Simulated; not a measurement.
**I(V) of Fe(100) + 1 ML F (top) / vacuum / Fe(100)**

Aim: the current through Fe(100) + 1 ML F (top) / vacuum / Fe(100) against voltage, with the density solved under bias.

Program: an electronic-structure code. Level of theory: plane-wave DFT, PBE, PAW files, collinear spin; relaxation of a short slab with its outermost layers held, in the first sound run; inputs show where later runs differ. Results are calculated unless marked as measured.

### Step 1. The structure

The cell holds 9 atoms: 8 Fe and 1 F. Its edges and angles: a = 2.866 Å, b = 2.866 Å, c = 29.561 Å, α = 90.0°, β = 90.0°, γ = 90.0°. It derives from Fe. Vacuum lies along c.

### Step 2. Relaxing the junction's middle

The distances at the junction aren't known in advance. A short slab of four layers a side finds them cheaply; its lowest layers are held, and so are the top ones, which fixes the distance between the electrodes.

File input.yaml:

```yaml
crystal:
  lattice:
    - [2.8665, 0.0, 0.0]
    - [0.0, 2.8665, 0.0]
    - [0.0, 0.0, 29.56073091]
  atoms:
    - { symbol: Fe, position: [0.5, 0.5, 0.2029719772], spin: 3.0 }
    - { symbol: Fe, position: [0.0, 0.0, 0.2514569082], spin: 3.0 }
    - { symbol: Fe, position: [0.5, 0.5, 0.2999418393], spin: 3.0 }
    - { symbol: Fe, position: [0.0, 0.0, 0.3484267703], spin: 3.0 }
    - { symbol: F, position: [0.0, 0.0, 0.4147725896] }
    - { symbol: Fe, position: [0.0, 0.0, 0.5500872411], spin: 3.0 }
    - { symbol: Fe, position: [0.5, 0.5, 0.5985721721], spin: 3.0 }
    - { symbol: Fe, position: [0.0, 0.0, 0.6470571032], spin: 3.0 }
    - { symbol: Fe, position: [0.5, 0.5, 0.6955420342], spin: 3.0 }
magnetization:
  spin_polarized: true
kpoints:
  mp_grid: { grid: [9, 9, 1] }
hamiltonian:
  xc: pbe
scf:
  occupations: { method: fermi_dirac, width: 0.1 }
relax:
  f_tol: 0.03
  max_steps: 80
  constraints: [{ sites: [0, 1, 8, 7] }]
output:
  write_potential: true
  write_density: true
  volumetric_format: npy
```

Launch:

```sh
> dft run input.yaml --threads 8 --pin off --max-ram 15360MiB --backend cpu --events-out ev --progress --plain --runs-dir out
```

Numbers of over 12 decimals in the logs are rounded to 6 here.

Log:

```text
Engine: dft, aarch64-unknown-linux-gnu
Pseudopotentials: kind: paw
Pseudopotential: Fe, paw, valence charge 16, recommended cutoff 420 eV (normal), Fe.paw
Pseudopotential: F, paw, valence charge 7, recommended cutoff 420 eV (normal), F.paw
Functional definition: PBE
  parameter kappa = 0.804
  parameter beta = 0.066725
  exchange = pbe_x(kappa = kappa, mu = beta*pi^2/3)
  correlation = pbe_c(beta = beta)
Crystal: 9 atoms, lattice volume = 242.895 Å³
Basis set: ecut = 420 eV, 4751 PW (Γ), exchange–correlation on 40×40×400 points (8 copies of the dense FFT grid, shifted against one another)
Bands: 96, of which v1, the nominal top of the filled ones, is band 68 counted from 1 (67 counted from 0)
Symmetry: 8 space group operations
Space group: P4mm (ITA 99), of the structure as read, at distance tolerance 6.2e-5 Å
Magnetic group: BNS 99.163 (UNI 823), of the structure as read, at distance tolerance 6.2e-5 Å
k-points: 15 of 81
Non-local potential: Fe, projectors of the file, l = 0: 3, l = 1: 2, l = 2: 3, l = 3: 1
Non-local potential: F, projectors of the file, l = 0: 2, l = 1: 2, l = 2: 1
PAW form: soft (Blöchl's): semilocal exchange-correlation on the pseudo side does not see the compensation charge
PAW one-centre angular grid: Fe, 590 points (default); XC on 64 Gauss nodes
PAW one-centre angular grid: F, 110 points (default); XC on 64 Gauss nodes
Starting moments: Σ|m| = 24 μB on 8 of 9 sites
Initial wavefunctions: pseudopotential atomic-orbital guess
Functional: x = pbe(κ = 0.804, μ = 0.219515), c = pbe(β = 0.066725)
SCF iter   1: F=—  HF=-36646.980952 eV  |F-HF|=—  |Δ(HF+E_count)|=         —  Δρ=4.69e-2 (↑2.63e-2 ↓4.69e-2)  dr2=2.31e1  dr2_m=1.22e0  M=22.945 μB ∫|m|=23.265 μB  β_m=0.30  ethr=3.10e-3  ⟨swp⟩=8.4  Hψ=13076  notcnv=0  defer=87
Mixer restart at iter 1: flushing history
preconditioner: auto → LDOS  [metal: Δε(μ)=0.003 eV  Ē_g=7.853 eV  σ=0.100 eV  W_gap=0.01  n_scr=66 (ndim 8)  ℏωp=20.1 eV  f_vac=0.457  D(μ)=8.40/eV (n_scr^D=66)]
spin=Collinear: LDOS preconditioning applied to the charge; magnetization (m = ρ↑ − ρ↓) channel mixes plain (no charge-response kernel on spin).
SCF iter   2: F=—  HF=-36644.143526 eV  |F-HF|=—  |Δ(HF+E_count)|=    2.84e0  Δρ=2.55e-2 (↑1.68e-2 ↓2.55e-2)  dr2=4.81e0  dr2_m=7.43e-1  M=23.029 μB ∫|m|=23.503 μB  β_m=0.39  ethr=3.10e-3  ⟨swp⟩=3.0  Hψ=5193  notcnv=0  defer=260
SCF iter   3: F=—  HF=-36646.061872 eV  |F-HF|=—  |Δ(HF+E_count)|=    1.92e0  Δρ=1.22e-2 (↑7.05e-3 ↓1.22e-2)  dr2=2.97e-1  dr2_m=1.63e-1  M=22.805 μB ∫|m|=23.435 μB  β_m=0.45  ethr=3.10e-3  ⟨swp⟩=2.5  Hψ=3934  notcnv=0  defer=242
SCF iter   4: F=—  HF=-36646.872731 eV  |F-HF|=—  |Δ(HF+E_count)|=         —  Δρ=8.57e-3 (↑6.76e-3 ↓8.57e-3)  dr2=8.76e-2  dr2_m=1.19e-1  M=22.514 μB ∫|m|=23.276 μB  β_m=0.45  ethr=2.20e-4  ⟨swp⟩=2.1  Hψ=4616  notcnv=0  defer=239
SCF iter   5: F=—  HF=-36647.103424 eV  |F-HF|=—  |Δ(HF+E_count)|=   2.31e-1  Δρ=5.12e-3 (↑4.28e-3 ↓5.12e-3)  dr2=1.92e-2  dr2_m=4.43e-2  M=22.442 μB ∫|m|=23.258 μB  β_m=0.72  ethr=6.49e-5  ⟨swp⟩=2.6  Hψ=4660  notcnv=0  defer=240
SCF iter   6: F=—  HF=-36647.264837 eV  |F-HF|=—  |Δ(HF+E_count)|=   1.61e-1  Δρ=9.24e-4 (↑9.24e-4 ↓9.18e-4)  dr2=2.63e-3  dr2_m=1.23e-3  M=22.332 μB ∫|m|=23.235 μB  β_m=0.79  ethr=1.42e-5  ⟨swp⟩=2.6  Hψ=5723  notcnv=0  defer=243
SCF iter   7: F=—  HF=-36647.266153 eV  |F-HF|=—  |Δ(HF+E_count)|=   1.32e-3  Δρ=9.86e-4 (↑9.86e-4 ↓5.36e-4)  dr2=4.41e-3  dr2_m=4.75e-4  M=22.311 μB ∫|m|=23.223 μB  β_m=0.79  ethr=1.95e-6  ⟨swp⟩=2.3  Hψ=5499  notcnv=0  defer=243
SCF iter   8: F=—  HF=-36647.265316 eV  |F-HF|=—  |Δ(HF+E_count)|=   8.37e-4  Δρ=3.18e-4 (↑3.18e-4 ↓2.25e-4)  dr2=3.67e-4  dr2_m=6.64e-5  M=22.313 μB ∫|m|=23.224 μB  β_m=0.78  ethr=1.95e-6  ⟨swp⟩=2.0  Hψ=5191  notcnv=0  defer=243
SCF iter   9: F=—  HF=-36647.265309 eV  |F-HF|=—  |Δ(HF+E_count)|=   6.81e-6  Δρ=2.05e-4 (↑2.05e-4 ↓1.05e-4)  dr2=1.28e-4  dr2_m=2.34e-5  M=22.312 μB ∫|m|=23.222 μB  β_m=0.70  ethr=2.72e-7  ⟨swp⟩=3.0  Hψ=5254  notcnv=0  defer=242
SCF iter  10: F=—  HF=-36647.265290 eV  |F-HF|=—  |Δ(HF+E_count)|=   1.88e-5  Δρ=5.41e-5 (↑5.41e-5 ↓3.49e-5)  dr2=1.17e-5  dr2_m=1.87e-6  M=22.313 μB ∫|m|=23.222 μB  β_m=0.66  ethr=9.45e-8  ⟨swp⟩=2.1  Hψ=4145  notcnv=0  defer=242
SCF iter  11: F=-36647.265278 eV  HF=-36647.265291 eV  |F-HF|=1.29e-5  |Δ(HF+E_count)|=   7.09e-7  Δρ=4.26e-5 (↑4.01e-5 ↓4.26e-5)  dr2=1.36e-5  dr2_m=2.90e-7  M=22.314 μB ∫|m|=23.223 μB  ethr=8.68e-9  ⟨swp⟩=9.9  Hψ=22280  notcnv=0
SCF 1 converged in 11 iterations: F = -36647.265278 eV  dr2 = 1.36e-5
  greatest PAW one-centre occupation: 1.003 electrons in one spin orbital (limit 2), on the Fe atom at site 5 (counted from 0), in its partial waves of l = 1
relax step   1: F+E_penalty+E_count = -36647.26527800 eV  Δ(F+E_penalty+E_count) = +0.000e0 eV  max|allowed force component| = 3.259e0 eV/Å  Δτ_max = 0.0000 Å  (11 SCF iters, dr2 threshold 2.25e-5 eV, accepted)
Initial density: handed on by an earlier stage of this run
Starting moments: Σ|m| = 24 μB on 8 of 9 sites; this step starts from the density that it was given
Initial wavefunctions: those handed on with the density
iter 1 solved again at ethr=1.23e-4 eV; its pass at ethr=3.10e-3 eV (dr2=1.66e-1 eV) is discarded
SCF iter   1: F=—  HF=-36647.569785 eV  |F-HF|=—  |Δ(HF+E_count)|=         —  Δρ=3.46e-3 (↑3.35e-3 ↓3.46e-3)  dr2=1.59e-1  dr2_m=1.54e-2  M=22.315 μB ∫|m|=23.239 μB  β_m=0.30  ethr=1.23e-4  ⟨swp⟩=1.5  Hψ=9536  notcnv=0  defer=239
preconditioner: auto → LDOS  [metal: Δε(μ)=0.006 eV  Ē_g=7.149 eV  σ=0.100 eV  W_gap=0.01  n_scr=66 (ndim 8)  ℏωp=20.1 eV  f_vac=0.476  D(μ)=9.18/eV (n_scr^D=76)]
spin=Collinear: LDOS preconditioning applied to the charge; magnetization (m = ρ↑ − ρ↓) channel mixes plain (no charge-response kernel on spin).
SCF iter   2: F=—  HF=-36647.558000 eV  |F-HF|=—  |Δ(HF+E_count)|=   1.18e-2  Δρ=2.35e-3 (↑2.15e-3 ↓2.35e-3)  dr2=6.50e-2  dr2_m=7.10e-3  M=22.330 μB ∫|m|=23.254 μB  β_m=0.52  ethr=1.18e-4  ⟨swp⟩=1.7  Hψ=3272  notcnv=0  defer=241
SCF iter   3: F=—  HF=-36647.554656 eV  |F-HF|=—  |Δ(HF+E_count)|=   3.34e-3  Δρ=7.81e-4 (↑7.81e-4 ↓5.04e-4)  dr2=1.70e-3  dr2_m=7.37e-4  M=22.363 μB ∫|m|=23.289 μB  β_m=0.56  ethr=4.81e-5  ⟨swp⟩=1.9  Hψ=3684  notcnv=0  defer=245
SCF iter   4: F=—  HF=-36647.555066 eV  |F-HF|=—  |Δ(HF+E_count)|=   4.10e-4  Δρ=3.48e-4 (↑2.53e-4 ↓3.48e-4)  dr2=3.62e-4  dr2_m=7.87e-5  M=22.360 μB ∫|m|=23.287 μB  β_m=0.54  ethr=1.26e-6  ⟨swp⟩=2.0  Hψ=4404  notcnv=0  defer=242
[...]
SCF iter   4: F=—  HF=-36647.612459 eV  |F-HF|=—  |Δ(HF+E_count)|=   1.91e-4  Δρ=6.14e-4 (↑6.14e-4 ↓3.55e-4)  dr2=8.89e-4  dr2_m=3.02e-4  M=22.342 μB ∫|m|=23.270 μB  β_m=0.53  ethr=5.28e-6  ⟨swp⟩=2.0  Hψ=4743  notcnv=0  defer=248
SCF iter   5: F=—  HF=-36647.612660 eV  |F-HF|=—  |Δ(HF+E_count)|=   2.00e-4  Δρ=2.04e-4 (↑1.39e-4 ↓2.04e-4)  dr2=1.52e-4  dr2_m=3.77e-5  M=22.339 μB ∫|m|=23.267 μB  β_m=0.57  ethr=6.58e-7  ⟨swp⟩=2.2  Hψ=4594  notcnv=0  defer=248
SCF iter   6: F=—  HF=-36647.612666 eV  |F-HF|=—  |Δ(HF+E_count)|=   5.97e-6  Δρ=1.13e-4 (↑1.13e-4 ↓6.13e-5)  dr2=4.19e-5  dr2_m=6.39e-6  M=22.340 μB ∫|m|=23.268 μB  β_m=0.56  ethr=7.41e-8  ⟨swp⟩=10.6  Hψ=22870  notcnv=0
SCF iter   7: F=-36647.612659 eV  HF=-36647.612668 eV  |F-HF|=8.68e-6  |Δ(HF+E_count)|=   2.38e-6  Δρ=4.29e-5 (↑2.31e-5 ↓4.29e-5)  dr2=9.87e-6  dr2_m=7.29e-7  M=22.340 μB ∫|m|=23.268 μB  ethr=3.10e-8  ⟨swp⟩=11.4  Hψ=23400  notcnv=0
SCF 3 converged in 7 iterations: F = -36647.612659 eV  dr2 = 9.87e-6
relax step   3: F+E_penalty+E_count = -36647.61265933 eV  Δ(F+E_penalty+E_count) = -5.761e-2 eV  max|allowed force component| = 1.474e0 eV/Å  Δτ_max = 0.1047 Å  (7 SCF iters, dr2 threshold 1.00e-4 eV, accepted)
[...]
relax step   4: F+E_penalty+E_count = -36647.64784641 eV  Δ(F+E_penalty+E_count) = -3.519e-2 eV  max|allowed force component| = 1.500e-1 eV/Å  Δτ_max = 0.0523 Å  (7 SCF iters, dr2 threshold 1.00e-4 eV, accepted)
[...]
relax step   5: F+E_penalty+E_count = -36647.64874755 eV  Δ(F+E_penalty+E_count) = -9.011e-4 eV  max|allowed force component| = 9.192e-3 eV/Å  Δτ_max = 0.0125 Å  (8 SCF iters, dr2 threshold 1.41e-6 eV, accepted)
iter 1 solved again at ethr=3.06e-11 eV; its pass at ethr=3.10e-3 eV (dr2=4.13e-8 eV) is discarded
SCF iter   1: F=—  HF=-36647.648749 eV  |F-HF|=—  |Δ(HF+E_count)|=         —  Δρ=3.32e-6 (↑3.32e-6 ↓3.12e-6)  dr2=4.14e-8  dr2_m=1.59e-8  M=22.354 μB ∫|m|=23.284 μB  β_m=0.65  ethr=3.06e-11  ⟨swp⟩=1.2  Hψ=6958  notcnv=0  defer=251
preconditioner: auto → LDOS  [metal: Δε(μ)=0.001 eV  Ē_g=7.254 eV  σ=0.100 eV  W_gap=0.00  n_scr=16 (ndim 8)  ℏωp=20.1 eV  f_vac=0.479  D(μ)=8.91/eV (n_scr^D=76)]
spin=Collinear: LDOS preconditioning applied to the charge; magnetization (m = ρ↑ − ρ↓) channel mixes plain (no charge-response kernel on spin).
SCF iter   2: F=—  HF=-36647.648749 eV  |F-HF|=—  |Δ(HF+E_count)|=   4.23e-8  Δρ=2.17e-6 (↑2.17e-6 ↓1.16e-6)  dr2=1.43e-8  dr2_m=2.51e-9  M=22.354 μB ∫|m|=23.284 μB  β_m=0.42  ethr=3.06e-11  ⟨swp⟩=2.0  Hψ=4808  notcnv=0  defer=251
SCF iter   3: F=—  HF=-36647.648749 eV  |F-HF|=—  |Δ(HF+E_count)|=  9.68e-10  Δρ=7.80e-7 (↑7.00e-7 ↓7.80e-7)  dr2=1.44e-9  dr2_m=8.74e-10  M=22.354 μB ∫|m|=23.284 μB  β_m=0.47  ethr=1.06e-11  ⟨swp⟩=2.0  Hψ=4789  notcnv=0  defer=251
SCF iter   4: F=-36647.648749 eV  HF=-36647.648749 eV  |F-HF|=4.65e-8  |Δ(HF+E_count)|=   6.53e-9  Δρ=2.86e-6 (↑6.14e-7 ↓2.86e-6)  dr2=4.96e-8  dr2_m=3.63e-9  M=22.354 μB ∫|m|=23.284 μB  ethr=1.07e-12  ⟨swp⟩=5.9  Hψ=15421  notcnv=0
SCF 6 converged in 4 iterations: F = -36647.648749 eV  dr2 = 4.96e-8
relax step   6: F+E_penalty+E_count = -36647.64874867 eV  Δ(F+E_penalty+E_count) = -1.119e-6 eV  max|allowed force component| = 8.908e-3 eV/Å  Δτ_max = 0.0000 Å  (4 SCF iters, accepted)
NSCF: frozen V_eff on 15 k-points
the band table was solved once a step of the walk had ended and its energy, with any forces and stress, was formed, with the checks that follow a solve (15559 applications of the Hamiltonian). They found nothing against the state; the energy, forces and stress were not computed again (output.eigenvalues in the input reference)
WARN: The output density's exchange-correlation potential varies sharply where the density is thin. Do not read a vacuum level from v_tot or v_xc, or from such a field of the output density. On a cell that repeats whose density bears no net charge and no dipole along the vacuum's axis use v_es (v_loc + v_h of the components); under efield.dipole_correction with no amplitude use v_es + v_field, which holds any externa [...]
an SCF from antiferromagnetic starting moments (-3.05, -3.00, -3.00, -3.10, 0.00, 3.07, 3.00, 3.00, 3.04 Bohr magnetons, atom by atom) was not made, so that it is not known whether that order lies lower: the deck asks for what bars it, or types moments that do (magnetization.spin_polarized, in the input reference, names some of the keys), or the run goes by scf.lower_state_search: light, the default, which as a rule tries one only behind a close that has lost an order of both signs, or on which an open d or half-filled 4f shell of a PAW file has lost a moment that was set nearer to Hund's than to what is left; [rest of the remark cut]
SCF converged after 4 iterations
Magnetization: 22.3539 μB (78.6770 up, 56.3230 down)
Absolute magnetization: 23.2843 μB (∫|ρ↑−ρ↓|, with the PAW one-centre terms)
Spin contamination: 0.3989 ħ² per cell (⟨S²⟩ above its minimum at these occupations)
Per-site moments (μB) at R_I (Å): [(2.985487, 1.024016), (2.415795, 1.024016), (2.576476, 1.024160), (2.687563, 0.722797), (0.172883, 0.722797), (2.985430, 1.013786), (2.463045, 1.013786), (2.516531, 1.024016), (2.966044, 1.024016)]
Free energy (F): -36647.648749 eV
Harris-Foulkes:  -36647.648749 eV  (|F-HF|=4.65e-8)
Internal energy: -36647.352434 eV  (E = F + TS)
E sigma→0 (E₀):  -36647.500591 eV
Entropy (-TS):   -0.296315 eV (-32.924 meV/atom)
Fermi energy:    4.803296 eV
--- Per-component energies (eV) ---
  E_band       = -3492.618717
  E_kinetic    = 2979.329942
  E_local      = -184313.175300  (includes V_loc(G=0)·N_el)
  E_nonlocal   = 1852.311783
  E_hartree    = 89884.041925
  E_xc         = -1007.439011
  E_vxc        = -1295.561709  (∫ρ·V_xc dr)
  E_paw        = -11147.666468  (= ΣΔE_a)
  E_vpaw       = -2483.631477  (= ΣTr[D̂ρ^β])
  E_aug_tail   = 0.008467  (compensation charges beyond the density's cutoff)
  E_ewald      = 65105.236228
  E_smearing   = -0.296315  (= −TS)
  E_closure    = -0.000000  (closes the sum)
  Σ components = -36647.648749   (vs F -36647.648749, Δ=0.00e0)
--- Forces (eV/Å), atoms counted from 1 ---
  atom   1  Fe     0.00000000     0.00000000     0.29462970
  atom   2  Fe    -0.00000000    -0.00000000    -0.18952748
  atom   3  Fe    -0.00000000    -0.00000000    -0.00890825
  atom   4  Fe     0.00000000    -0.00000000     0.00876182
  atom   5  F      0.00000000     0.00000000     0.00121870
  atom   6  Fe     0.00000000     0.00000000     0.00618737
  atom   7  Fe     0.00000000     0.00000000     0.00229118
  atom   8  Fe     0.00000000     0.00000000     0.25077239
  atom   9  Fe    -0.00000000     0.00000000    -0.36545086
  max |Σ_I F_I| component: 2.54e-5 eV/Å
--- Band table (eV; the first three rows and the last of 30) ---
  k-point 0 ↑: bands = [... 64 lower, 3.0107, 3.0107, 3.0246, 3.1388, 3.1481, 3.3062, 3.3062, 3.5167, ... 24 higher]
  k-point 1 ↑: bands = [... 64 lower, 3.0970, 3.1516, 3.2048, 3.2180, 3.2521, 3.2713, 3.3016, 3.5191, ... 24 higher]
  k-point 2 ↑: bands = [... 64 lower, 3.2013, 3.2529, 3.2924, 3.2978, 3.3436, 3.3603, 3.4070, 3.4385, ... 24 higher]
  k-point 14 ↓: bands = [... 64 lower, 6.4663, 6.6158, 6.6394, 6.6592, 6.7054, 6.7056, 6.7310, 6.7684, ... 24 higher]
--- Relaxed structure (6 steps of the walk, 6 accepted, 0 SCFs on fresh bases) ---
  F+E_penalty+E_count = -36647.64874867 eV   max|allowed force component| = 8.908e-3 eV/Å
  atoms:
    - { symbol: Fe, position: [0.5, 0.5, 0.202972] }
    - { symbol: Fe, position: [0.0, 0.0, 0.251457] }
    - { symbol: Fe, position: [0.5, 0.5, 0.299962] }
    - { symbol: Fe, position: [5.850864166138118e-18, 0.0, 0.351347] }
    - { symbol: F, position: [-8.314615897010903e-18, 0.0, 0.410623] }
    - { symbol: Fe, position: [-3.2113270808662633e-19, 0.0, 0.549927] }
    - { symbol: Fe, position: [0.5, 0.5, 0.596944] }
    - { symbol: Fe, position: [0.0, 0.0, 0.647057] }
    - { symbol: Fe, position: [0.5, 0.5, 0.695542] }
```

It took 70 s on 8 threads of Arm Neoverse V1, shared host; peak memory 1.4 GiB.

The steps of the relaxation:

```csv
step,energy less that of the first step (eV),largest force component (eV/Å)
1,0.0000,3.2589
2,-0.2898,1.9142
3,-0.3474,1.4735
4,-0.3826,0.1500
5,-0.3835,0.0092
6,-0.3835,0.0089
```

The run keeps the 8 symmetry operations that it works with, so distortions that break them were not tested.

The atoms that moved most (Å):

```csv
atom,dx,dy,dz,length
F5,0.000,0.000,-0.123,0.123
Fe4,0.000,0.000,0.086,0.086
Fe7,0.000,0.000,-0.048,0.048
```

Numbers from this step:

- free energy: -36647.6487 eV
- energy at zero smearing: -36647.5006 eV
- Fermi energy: 4.803 eV
- magnetization: 22.35 μB
- absolute magnetization: 23.28 μB

The largest force component on a free atom ends at 0.0089 eV/Å, under the tolerance of 0.03, after 6 steps.

[end of part 1 of 2]

[Logs are printed without paths, hosts, clocks, repeated set-up lines and the standing remarks that a program may print on its own settings, such as how far it seeks lower states.]

[Hosts, paths, dates, database ids (printed as entryN), source tags and the programs' standing remarks are cut or masked in the printed files.]
